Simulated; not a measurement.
### Lattice dynamics of CaMgBeN2 (built on the sites of a database entry of MgBe2N2)

It takes space group P3m1 (No. 156, trigonal). The conventional cell has a = 3.184 Å, b = 3.184 Å, c = 6.789 Å, α = 90.00°, β = 90.00°, γ = 120.00°. Nearest to Mg lie 6 N at 2.12 to 2.62 Å and 3 Be at 2.64 Å. Nearest to Ca lie 4 N at 2.25 to 2.57 Å. Nearest to Be lie 3 N at 1.84 Å. Nearest to N lie 3 Be at 1.84 Å and 1 Ca at 2.57 Å and 3 Mg at 2.62 Å. Nearest to N lie 3 Mg at 2.12 Å and 3 Ca at 2.25 Å. Farther neighbours and most contacts between anions are not listed.

```
method                                                  : DFT PBE, scalar-relativistic, plane waves, norm-conserving pseudopotentials
program                                                 : unnamed code
settings of one run                                     : cutoff 1800 eV, 10×10×4 k-mesh, 2×2×1 q-mesh, fixed occupations
cost                                                    : 2 runs, 21 min in all on 8 threads of Arm Neoverse V2, shared host (the runs of this entry)
notes                                                   : The structure was built from a prototype and need not be the compound’s stable phase. The program’s warnings: metallic iterate and phonon interpolation lacks quadrupole term. The q mesh is too sparse to interpolate, so only the solved wavevectors are given. The program warns that the interpolation holds no quadrupole term, so branches close to Γ can be off in this crystal. The starting cell was built on a prototype and not taken from a measurement, so the phase need not exist. With the macroscopic field of the longitudinal modes the top of the zone-centre spectrum lies at 690 cm⁻¹, against 636 cm⁻¹ without it. [rest of the remark cut]
space group (within 0.01 Å)                             : P3m1
volume per atom                                         : 11.9 Å³
gap on the k-mesh                                       : 1.20 eV
highest optical mode at the zone centre (no LO-TO term) : 636 cm⁻¹
top of the zone-centre spectrum with the field          : 690 cm⁻¹
lowest optical zone-centre mode                         : 114 cm⁻¹
mean high-frequency dielectric constant                 : 6.49
mean static dielectric constant                         : 20.8
largest Born charge (third of the trace)                : -2.87 e
lowest mode on the q mesh (acoustic modes at Γ apart)   : 114 cm⁻¹
imaginary modes on the 2×2×1 q mesh                     : none
```

The structure is a minimum as far as tested: no mode is imaginary at the 2 irreducible wavevectors of the 2×2×1 mesh, and the softest away from the acoustic zeros lies at 114 cm⁻¹. Without the field, the optical modes at Γ span 114 to 636 cm⁻¹.

[Logs are printed without paths, hosts, clocks, repeated set-up lines and the standing remarks that a program may print on its own settings, such as how far it seeks lower states.]

[Hosts, paths, dates, database ids (printed as entryN), source tags and the programs' standing remarks are cut or masked in the printed files.]
